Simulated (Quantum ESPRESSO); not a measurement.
# Band extrema and thermoelectric coefficients of KMgBr3 (invented, perovskite type), part 4 of 6

Wanted: the gap, valleys, effective masses and constant-relaxation-time transport of KMgBr3 (invented, perovskite type).

Quantum ESPRESSO 7.5; DFT PBE, scalar-relativistic, plane waves, GBRV ultrasoft pseudopotentials.

So far, gap on the ground-state mesh (eV): step 2 (a first look on a coarse mesh) 2.65; step 3 (relaxing cell and atoms, occupations fixed, SCF threshold …) 2.66. The relaxed cell has a = 5.354 Å (conventional setting).

## (5) Bands over the whole zone

Transport needs the bands over the whole zone. They are solved at fixed density on 10×10×10 points, with empty bands.

File nscf.in:

```
&CONTROL
  verbosity = 'high'
  calculation = 'nscf'
  prefix      = 'x'
  outdir      = './tmp'
  pseudo_dir  = './pseudo'
/
&SYSTEM
  nbnd = 31
  ibrav       = 0
  nat         = 5
  ntyp        = 3
  ecutwfc     = 45.0
  ecutrho     = 270.0
  occupations = 'fixed'
/
&ELECTRONS
  diago_full_acc = .true.
  diago_thr_init = 1.0d-9
  conv_thr         = 1.0d-12
  mixing_beta      = 0.7
  electron_maxstep = 100
/
ATOMIC_SPECIES
 K      39.0983  K.upf
 Mg     24.3050  Mg.upf
 Br     79.9040  Br.upf
CELL_PARAMETERS angstrom
     5.354254915    0.000000000    0.000000000
     0.000000000    5.354254915    0.000000000
     0.000000000    0.000000000    5.354254915
ATOMIC_POSITIONS crystal
 K      0.000000000   0.000000000   0.000000000
 Mg     0.500000000   0.500000000   0.500000000
 Br     0.500000000   0.500000000   0.000000000
 Br     0.500000000   0.000000000   0.500000000
 Br     0.000000000   0.500000000   0.500000000
K_POINTS automatic
 10 10 10 0 0 0
```

Run with:

```console
OMP_NUM_THREADS=1 mpirun -n 4 pw.x -nk 4 -in nscf.in > nscf.out
```

What it wrote:

```text
[banner, memory and clock lines left out]
Program PWSCF v.7.5

     Atomic positions and unit cell read from directory:
     ./tmp/x.save/

     Message from routine setup:
     using ibrav=0 with symmetry is DISCOURAGED, use correct ibrav instead

     G-vector sticks info

     bravais-lattice index     =            0
     lattice parameter (alat)  =      10.1181  a.u.
     unit-cell volume          =    1035.8425 (a.u.)^3
     number of atoms/cell      =            5
     number of atomic types    =            3
     number of electrons       =        40.00
     number of Kohn-Sham states=           31
     kinetic-energy cutoff     =      45.0000  Ry
     charge density cutoff     =     270.0000  Ry
     Exchange-correlation=  SLA  PW   PBX  PBC
                           (   1   4   3   4   0   0   0)

     celldm(1)=  10.118075  celldm(2)=   0.000000  celldm(3)=   0.000000
     celldm(4)=   0.000000  celldm(5)=   0.000000  celldm(6)=   0.000000

     crystal axes: (cart. coord. in units of alat)
               a(1) = (   1.000000   0.000000   0.000000 )
               a(2) = (   0.000000   1.000000   0.000000 )
               a(3) = (   0.000000   0.000000   1.000000 )

     reciprocal axes: (cart. coord. in units 2 pi/alat)
               b(1) = (  1.000000  0.000000  0.000000 )
               b(2) = (  0.000000  1.000000  0.000000 )
               b(3) = (  0.000000  0.000000  1.000000 )

     PseudoPot. # 1 for K  read from file:
     ./pseudo/K.upf
     Pseudo is Ultrasoft + core correction, Zval =  9.0
     Using radial grid of  841 points,  6 beta functions with:
                l(1) =   0
                l(2) =   0
                l(3) =   1
                l(4) =   1
                l(5) =   2
                l(6) =   2
     Q(r) pseudized with  6 coefficients,  rinner =    1.500   1.500   1.500
                                                       1.500   1.500

     PseudoPot. # 2 for Mg read from file:
     ./pseudo/Mg.upf
     Pseudo is Ultrasoft, Zval = 10.0
     Using radial grid of  821 points,  7 beta functions with:
                l(1) =   0
                l(2) =   0
                l(3) =   0
                l(4) =   1
                l(5) =   1
                l(6) =   2
                l(7) =   2
     Q(r) pseudized with  8 coefficients,  rinner =    1.200   1.200   1.200
                                                       1.200   1.200

     PseudoPot. # 3 for Br read from file:
     ./pseudo/Br.upf
     Pseudo is Ultrasoft + core correction, Zval =  7.0
     Using radial grid of  879 points,  6 beta functions with:
                l(1) =   0
                l(2) =   0
                l(3) =   1
                l(4) =   1
                l(5) =   2
                l(6) =   2
     Q(r) pseudized with  8 coefficients,  rinner =    1.100   1.100   1.100
                                                       1.100   1.100

     atomic species   valence    mass     pseudopotential
     K                 9.00    39.09830     K ( 1.00)
     Mg               10.00    24.30500     Mg( 1.00)
     Br                7.00    79.90400     Br( 1.00)

     48 Sym. Ops., with inversion, found

   Cartesian axes

     site n.     atom                  positions (alat units)
         1        K      tau(   1) = (   0.0000000   0.0000000   0.0000000  )
         2        Mg     tau(   2) = (   0.5000000   0.5000000   0.5000000  )
         3        Br     tau(   3) = (   0.5000000   0.5000000   0.0000000  )
         4        Br     tau(   4) = (   0.5000000   0.0000000   0.5000000  )
         5        Br     tau(   5) = (   0.0000000   0.5000000   0.5000000  )

   Crystallographic axes

     site n.     atom                  positions (cryst. coord.)
         1        K      tau(   1) = (  0.0000000  0.0000000  0.0000000  )
         2        Mg     tau(   2) = (  0.5000000  0.5000000  0.5000000  )
         3        Br     tau(   3) = (  0.5000000  0.5000000  0.0000000  )
         4        Br     tau(   4) = (  0.5000000  0.0000000  0.5000000  )
         5        Br     tau(   5) = (  0.0000000  0.5000000  0.5000000  )

     number of k points=    56
                       cart. coord. in units 2pi/alat
        k(    1) = (   0.0000000   0.0000000   0.0000000), wk =   0.0020000
        k(    2) = (   0.0000000   0.0000000   0.1000000), wk =   0.0120000
        k(    3) = (   0.0000000   0.0000000   0.2000000), wk =   0.0120000
        k(    4) = (   0.0000000   0.0000000   0.3000000), wk =   0.0120000
        k(    5) = (   0.0000000   0.0000000   0.4000000), wk =   0.0120000
        k(    6) = (   0.0000000   0.0000000  -0.5000000), wk =   0.0060000
        [...]

                       cryst. coord.
        k(    1) = (   0.0000000   0.0000000   0.0000000), wk =   0.0020000
        k(    2) = (   0.0000000   0.0000000   0.1000000), wk =   0.0120000
        k(    3) = (   0.0000000   0.0000000   0.2000000), wk =   0.0120000
        k(    4) = (   0.0000000   0.0000000   0.3000000), wk =   0.0120000
        k(    5) = (   0.0000000   0.0000000   0.4000000), wk =   0.0120000
        k(    6) = (   0.0000000   0.0000000  -0.5000000), wk =   0.0060000
        [...]

     Dense  grid:    77605 G-vectors     FFT dimensions: (  54,  54,  54)

     Smooth grid:    42211 G-vectors     FFT dimensions: (  45,  45,  45)

     Dynamical RAM for                 wfc:       2.50 MB

     Dynamical RAM for     wfc (w. buffer):       2.50 MB

     Dynamical RAM for           str. fact:       3.55 MB

     Dynamical RAM for           local pot:       0.00 MB

     Dynamical RAM for          nlocal pot:       7.33 MB

     Dynamical RAM for                qrad:       5.28 MB

     Dynamical RAM for          rho,v,vnew:       7.16 MB

     Dynamical RAM for           G-vectors:       4.76 MB

     Dynamical RAM for          h,s,v(r/c):       0.18 MB

     Dynamical RAM for          <psi|beta>:       0.04 MB

     Dynamical RAM for                 psi:       5.00 MB

     Dynamical RAM for                hpsi:       5.00 MB

     Dynamical RAM for                spsi:       5.00 MB

     Dynamical RAM for      wfcinit/wfcrot:       5.02 MB

     Dynamical RAM for           addusdens:      62.46 MB

     The potential is recalculated from file :
     ./tmp/x.save/charge-density

     Starting wfcs are   25 randomized atomic wfcs +    6 random wfcs

     Band Structure Calculation
     Davidson diagonalization with overlap

     Computing kpt #:     1  of    14 on this pool

     Computing kpt #:     2  of    14 on this pool

     Computing kpt #:     3  of    14 on this pool

     Computing kpt #:     4  of    14 on this pool

     Computing kpt #:     5  of    14 on this pool

     Computing kpt #:     6  of    14 on this pool

     Computing kpt #:     7  of    14 on this pool

     Computing kpt #:     8  of    14 on this pool

     Computing kpt #:     9  of    14 on this pool

     Computing kpt #:    10  of    14 on this pool

     Computing kpt #:    11  of    14 on this pool

     Computing kpt #:    12  of    14 on this pool

     Computing kpt #:    13  of    14 on this pool

     Computing kpt #:    14  of    14 on this pool

     ethr =  1.00E-09,  avg # of iterations = 64.8

     End of band structure calculation

          k = 0.0000 0.0000 0.0000 (  5257 PWs)   bands (ev):

   -72.7228 -39.4850 -39.4850 -39.4850 -26.4681 -11.3460 -10.6397 -10.6397
    -9.9305  -9.9305  -9.9305  -0.6190  -0.6190  -0.6190   1.5927   1.5927
     1.5927   1.8869   1.8869   1.8869   5.0241   6.6680   8.5445   8.5445
     8.9397   8.9397   8.9397  11.8227  11.8227  11.8227  13.6273

          k = 0.0000 0.0000 0.1000 (  5277 PWs)   bands (ev):

   -72.7228 -39.4850 -39.4850 -39.4850 -26.4681 -11.3332 -10.6572 -10.6392
    -9.9303  -9.9303  -9.9263  -0.6056  -0.5995  -0.5995   1.5672   1.5672
     1.5696   1.7545   1.8619   1.8619   5.2091   6.7867   8.6020   8.6559
     8.9840   9.0535   9.0535  11.6917  11.8767  11.8767  13.2125

          k = 0.0000 0.0000 0.2000 (  5258 PWs)   bands (ev):

   -72.7228 -39.4850 -39.4850 -39.4850 -26.4680 -11.2969 -10.7052 -10.6377
    -9.9298  -9.9298  -9.9160  -0.5628  -0.5454  -0.5454   1.4407   1.4841
     1.4841   1.5107   1.8119   1.8119   5.6829   7.1212   8.7564   8.9662
     9.1159   9.3765   9.3765  11.3539  12.0261  12.0261  12.4740

          k = 0.0000 0.0000 0.3000 (  5262 PWs)   bands (ev):

   -72.7228 -39.4850 -39.4850 -39.4850 -26.4680 -11.2433 -10.7720 -10.6360
    -9.9293  -9.9293  -9.9047  -0.4887  -0.4708  -0.4708   1.0849   1.3550
     1.3550   1.4407   1.7732   1.7732   6.3054   7.6110   8.9338   9.3323
     9.4010   9.8607   9.8607  10.9155  11.5293  11.9502  12.1398

     [... levels at further points cut ...]
          k =-0.5000-0.5000-0.5000 (  5232 PWs)   bands (ev):

   -72.7228 -39.4850 -39.4850 -39.4850 -26.4675 -10.8538 -10.8538 -10.8538
    -9.9387  -9.9387  -9.9387  -2.3009   0.1537   0.1537   0.1537   1.2828
     1.2828   2.3594   2.3594   2.3594   7.7029   8.0115   8.0115   8.0115
    10.5730  10.5730  10.5730  11.2486  11.2486  11.7449  12.3692

     highest occupied, lowest unoccupied level (ev):     2.3594    5.0241

     XML data file, pseudopotentials, collected wavefunctions
```

It took 61 s on 4 MPI ranks of Intel Xeon Platinum 8488C (Sapphire Rapids), shared host; peak memory 0.13 GiB.

Numbers from this step:

```yaml
gap_on_the_band_mesh: 2.665 eV
```

## (6) Bands along a path

Eigenvalues along a path through the zone show the dispersion between the points of the mesh.

A path through the symmetry points, for the eye.

bands.in, as its differences from nscf.in of step 5:

```diff
@@ -2,3 +2,3 @@
   verbosity = 'high'
-  calculation = 'nscf'
+  calculation = 'bands'
   prefix      = 'x'
@@ -37,3 +37,12 @@
  Br     0.000000000   0.500000000   0.500000000
-K_POINTS automatic
- 10 10 10 0 0 0
+K_POINTS crystal
+ 50
+   0.000000000  0.000000000  0.000000000 1
+   0.000000000  0.062500000  0.000000000 1
+   0.000000000  0.125000000  0.000000000 1
+   0.000000000  0.187500000  0.000000000 1
+   0.000000000  0.250000000  0.000000000 1
+   0.000000000  0.312500000  0.000000000 1
+   0.000000000  0.375000000  0.000000000 1
+   0.000000000  0.437500000  0.000000000 1
+      [... 42 more points cut here ...]
```

Run with:

```console
OMP_NUM_THREADS=1 mpirun -n 4 pw.x -nk 4 -in bands.in > bands.out
```

What it wrote:

```text
[banner, memory and clock lines left out]
Program PWSCF v.7.5

     Atomic positions and unit cell read from directory:
     ./tmp/x.save/

     Message from routine setup:
     using ibrav=0 with symmetry is DISCOURAGED, use correct ibrav instead

     G-vector sticks info

     bravais-lattice index     =            0
     lattice parameter (alat)  =      10.1181  a.u.
     unit-cell volume          =    1035.8425 (a.u.)^3
     number of atoms/cell      =            5
     number of atomic types    =            3
     number of electrons       =        40.00
     number of Kohn-Sham states=           31
     kinetic-energy cutoff     =      45.0000  Ry
     charge density cutoff     =     270.0000  Ry
     Exchange-correlation=  SLA  PW   PBX  PBC
                           (   1   4   3   4   0   0   0)

     celldm(1)=  10.118075  celldm(2)=   0.000000  celldm(3)=   0.000000
     celldm(4)=   0.000000  celldm(5)=   0.000000  celldm(6)=   0.000000

     crystal axes: (cart. coord. in units of alat)
               a(1) = (   1.000000   0.000000   0.000000 )
               a(2) = (   0.000000   1.000000   0.000000 )
               a(3) = (   0.000000   0.000000   1.000000 )

     reciprocal axes: (cart. coord. in units 2 pi/alat)
               b(1) = (  1.000000  0.000000  0.000000 )
               b(2) = (  0.000000  1.000000  0.000000 )
               b(3) = (  0.000000  0.000000  1.000000 )

     PseudoPot. # 1 for K  read from file:
     ./pseudo/K.upf
     Pseudo is Ultrasoft + core correction, Zval =  9.0
     Using radial grid of  841 points,  6 beta functions with:
                l(1) =   0
                l(2) =   0
                l(3) =   1
                l(4) =   1
                l(5) =   2
                l(6) =   2
     Q(r) pseudized with  6 coefficients,  rinner =    1.500   1.500   1.500
                                                       1.500   1.500

     PseudoPot. # 2 for Mg read from file:
     ./pseudo/Mg.upf
     Pseudo is Ultrasoft, Zval = 10.0
     Using radial grid of  821 points,  7 beta functions with:
                l(1) =   0
                l(2) =   0
                l(3) =   0
                l(4) =   1
                l(5) =   1
                l(6) =   2
                l(7) =   2
     Q(r) pseudized with  8 coefficients,  rinner =    1.200   1.200   1.200
                                                       1.200   1.200

     PseudoPot. # 3 for Br read from file:
     ./pseudo/Br.upf
     Pseudo is Ultrasoft + core correction, Zval =  7.0
     Using radial grid of  879 points,  6 beta functions with:
                l(1) =   0
                l(2) =   0
                l(3) =   1
                l(4) =   1
                l(5) =   2
                l(6) =   2
     Q(r) pseudized with  8 coefficients,  rinner =    1.100   1.100   1.100
                                                       1.100   1.100

     atomic species   valence    mass     pseudopotential
     K                 9.00    39.09830     K ( 1.00)
     Mg               10.00    24.30500     Mg( 1.00)
     Br                7.00    79.90400     Br( 1.00)

     48 Sym. Ops., with inversion, found

   Cartesian axes

     site n.     atom                  positions (alat units)
         1        K      tau(   1) = (   0.0000000   0.0000000   0.0000000  )
         2        Mg     tau(   2) = (   0.5000000   0.5000000   0.5000000  )
         3        Br     tau(   3) = (   0.5000000   0.5000000   0.0000000  )
         4        Br     tau(   4) = (   0.5000000   0.0000000   0.5000000  )
         5        Br     tau(   5) = (   0.0000000   0.5000000   0.5000000  )

   Crystallographic axes

     site n.     atom                  positions (cryst. coord.)
         1        K      tau(   1) = (  0.0000000  0.0000000  0.0000000  )
         2        Mg     tau(   2) = (  0.5000000  0.5000000  0.5000000  )
         3        Br     tau(   3) = (  0.5000000  0.5000000  0.0000000  )
         4        Br     tau(   4) = (  0.5000000  0.0000000  0.5000000  )
         5        Br     tau(   5) = (  0.0000000  0.5000000  0.5000000  )

     number of k points=    50
                       cart. coord. in units 2pi/alat
        k(    1) = (   0.0000000   0.0000000   0.0000000), wk =   0.0400000
        k(    2) = (   0.0000000   0.0625000   0.0000000), wk =   0.0400000
        k(    3) = (   0.0000000   0.1250000   0.0000000), wk =   0.0400000
        k(    4) = (   0.0000000   0.1875000   0.0000000), wk =   0.0400000
        k(    5) = (   0.0000000   0.2500000   0.0000000), wk =   0.0400000
        k(    6) = (   0.0000000   0.3125000   0.0000000), wk =   0.0400000
        [...]

                       cryst. coord.
        k(    1) = (   0.0000000   0.0000000   0.0000000), wk =   0.0400000
        k(    2) = (   0.0000000   0.0625000   0.0000000), wk =   0.0400000
        k(    3) = (   0.0000000   0.1250000   0.0000000), wk =   0.0400000
        k(    4) = (   0.0000000   0.1875000   0.0000000), wk =   0.0400000
        k(    5) = (   0.0000000   0.2500000   0.0000000), wk =   0.0400000
        k(    6) = (   0.0000000   0.3125000   0.0000000), wk =   0.0400000
        [...]

     Dense  grid:    77605 G-vectors     FFT dimensions: (  54,  54,  54)

     Smooth grid:    42211 G-vectors     FFT dimensions: (  45,  45,  45)

     Dynamical RAM for                 wfc:       2.50 MB

     Dynamical RAM for     wfc (w. buffer):       2.50 MB

     Dynamical RAM for           str. fact:       3.55 MB

     Dynamical RAM for           local pot:       0.00 MB

     Dynamical RAM for          nlocal pot:       7.33 MB

     Dynamical RAM for                qrad:       5.28 MB

     Dynamical RAM for          rho,v,vnew:       7.16 MB

     Dynamical RAM for           G-vectors:       4.76 MB

     Dynamical RAM for          h,s,v(r/c):       0.18 MB

     Dynamical RAM for          <psi|beta>:       0.04 MB

     Dynamical RAM for                 psi:       5.00 MB

     Dynamical RAM for                hpsi:       5.00 MB

     Dynamical RAM for                spsi:       5.00 MB

     Dynamical RAM for      wfcinit/wfcrot:       5.02 MB

     Dynamical RAM for           addusdens:      62.46 MB

     The potential is recalculated from file :
     ./tmp/x.save/charge-density

     Starting wfcs are   25 randomized atomic wfcs +    6 random wfcs

     Band Structure Calculation
     Davidson diagonalization with overlap

     Computing kpt #:     1  of    13 on this pool

     Computing kpt #:     2  of    13 on this pool

     Computing kpt #:     3  of    13 on this pool

     Computing kpt #:     4  of    13 on this pool

     Computing kpt #:     5  of    13 on this pool

     Computing kpt #:     6  of    13 on this pool

     Computing kpt #:     7  of    13 on this pool

     Computing kpt #:     8  of    13 on this pool

     Computing kpt #:     9  of    13 on this pool

     Computing kpt #:    10  of    13 on this pool

     Computing kpt #:    11  of    13 on this pool

     Computing kpt #:    12  of    13 on this pool

     Computing kpt #:    13  of    13 on this pool

     ethr =  1.00E-09,  avg # of iterations = 66.5

     End of band structure calculation

          k = 0.0000 0.0000 0.0000 (  5257 PWs)   bands (ev):

   -72.7228 -39.4850 -39.4850 -39.4850 -26.4681 -11.3460 -10.6397 -10.6397
    -9.9305  -9.9305  -9.9305  -0.6190  -0.6190  -0.6190   1.5927   1.5927
     1.5927   1.8869   1.8869   1.8869   5.0241   6.6680   8.5445   8.5445
     8.9397   8.9397   8.9397  11.8227  11.8227  11.8227  13.6273

          k = 0.0000 0.0625 0.0000 (  5277 PWs)   bands (ev):

   -72.7228 -39.4850 -39.4850 -39.4850 -26.4681 -11.3409 -10.6466 -10.6395
    -9.9304  -9.9304  -9.9288  -0.6138  -0.6113  -0.6113   1.5830   1.5830
     1.5834   1.8330   1.8765   1.8765   5.0985   6.7148   8.5673   8.5885
     8.9570   8.9845   8.9845  11.7703  11.8439  11.8439  13.4336

          k = 0.0000 0.1250 0.0000 (  5285 PWs)   bands (ev):

   -72.7228 -39.4850 -39.4850 -39.4850 -26.4681 -11.3262 -10.6667 -10.6389
    -9.9302  -9.9302  -9.9242  -0.5978  -0.5888  -0.5888   1.5522   1.5522
     1.5574   1.6873   1.8499   1.8499   5.3061   6.8518   8.6332   8.7168
     9.0088   9.1161   9.1161  11.6226  11.9063  11.9063  13.0446

          k = 0.0000 0.1875 0.0000 (  5273 PWs)   bands (ev):

   -72.7228 -39.4850 -39.4850 -39.4850 -26.4681 -11.3026 -10.6979 -10.6380
    -9.9299  -9.9299  -9.9175  -0.5699  -0.5537  -0.5537   1.4848   1.4978
     1.4978   1.5192   1.8180   1.8180   5.6128   7.0693   8.7336   8.9186
     9.0947   9.3261   9.3261  11.4038  12.0037  12.0037  12.5762

     [... levels at further points cut ...]
          k = 0.5000 0.5000 0.0000 (  5280 PWs)   bands (ev):

   -72.7228 -39.4851 -39.4851 -39.4850 -26.4677 -10.8885 -10.8843 -10.8843
    -9.9269  -9.9085  -9.9085  -1.4170  -0.0426   0.0179   1.0886   1.0886
     1.1564   1.1564   1.2694   2.3404   9.1294   9.1339   9.1339   9.3322
    10.2545  10.3677  10.4299  10.4299  10.6683  11.0862  11.0862

     XML data file, pseudopotentials, collected wavefunctions
```

Elapsed: 44 s, on 4 MPI ranks; peak memory 0.13 GiB; 2.9 min of CPU time.

The electronic bands at the labelled points (eV, zero at the Fermi or highest occupied level of the dense run; v1 is the highest filled band, c1 the lowest empty one):

| point | v4 | v3 | v2 | v1 | c1 | c2 | c3 | c4 |
| --- | --- | --- | --- | --- | --- | --- | --- | --- |
| Γ | -0.77 | -0.47 | -0.47 | -0.47 | 2.67 | 4.31 | 6.18 | 6.18 |
| halfway | -0.94 | -0.88 | -0.57 | -0.57 | 3.62 | 4.99 | 6.49 | 6.82 |
| X | -1.17 | -0.99 | -0.61 | -0.61 | 4.87 | 6.29 | 6.32 | 7.53 |
| halfway | -1.19 | -0.89 | -0.79 | -0.37 | 5.38 | 6.65 | 6.87 | 7.19 |
| M | -1.20 | -1.20 | -1.09 | -0.02 | 6.77 | 6.78 | 6.78 | 6.97 |
| halfway | -1.00 | -0.78 | -0.76 | -0.41 | 4.26 | 5.55 | 6.96 | 6.99 |
| Γ | -0.77 | -0.47 | -0.47 | -0.47 | 2.67 | 4.31 | 6.18 | 6.18 |
| halfway | -1.49 | -0.41 | -0.41 | -0.41 | 4.61 | 5.83 | 7.05 | 7.05 |
| R | -1.08 | 0.00 | 0.00 | 0.00 | 5.34 | 5.65 | 5.65 | 5.65 |
| halfway | -1.26 | -0.51 | -0.41 | -0.29 | 5.50 | 6.24 | 6.60 | 6.99 |
| X | -1.17 | -0.99 | -0.61 | -0.61 | 4.87 | 6.29 | 6.32 | 7.53 |
| jump to R | -1.08 | 0.00 | 0.00 | 0.00 | 5.34 | 5.65 | 5.65 | 5.65 |
| halfway | -1.08 | -0.41 | -0.41 | -0.01 | 5.91 | 6.15 | 6.15 | 6.29 |
| M | -1.20 | -1.20 | -1.09 | -0.02 | 6.77 | 6.78 | 6.78 | 6.97 |

On this path the gap is indirect, 2.67 eV, with the valence top at R and the conduction bottom at Γ. The least direct gap is 3.14 eV.

(Part 4 of 6 ends here.)

[Launcher and loader lines and one remark on files are left out of these logs.]

[Logs are printed without paths, hosts, clocks, repeated set-up lines and the standing remarks that a program may print on its own settings, such as how far it seeks lower states.]

[Hosts, paths, dates, database ids (printed as entryN), source tags and the programs' standing remarks are cut or masked in the printed files.]
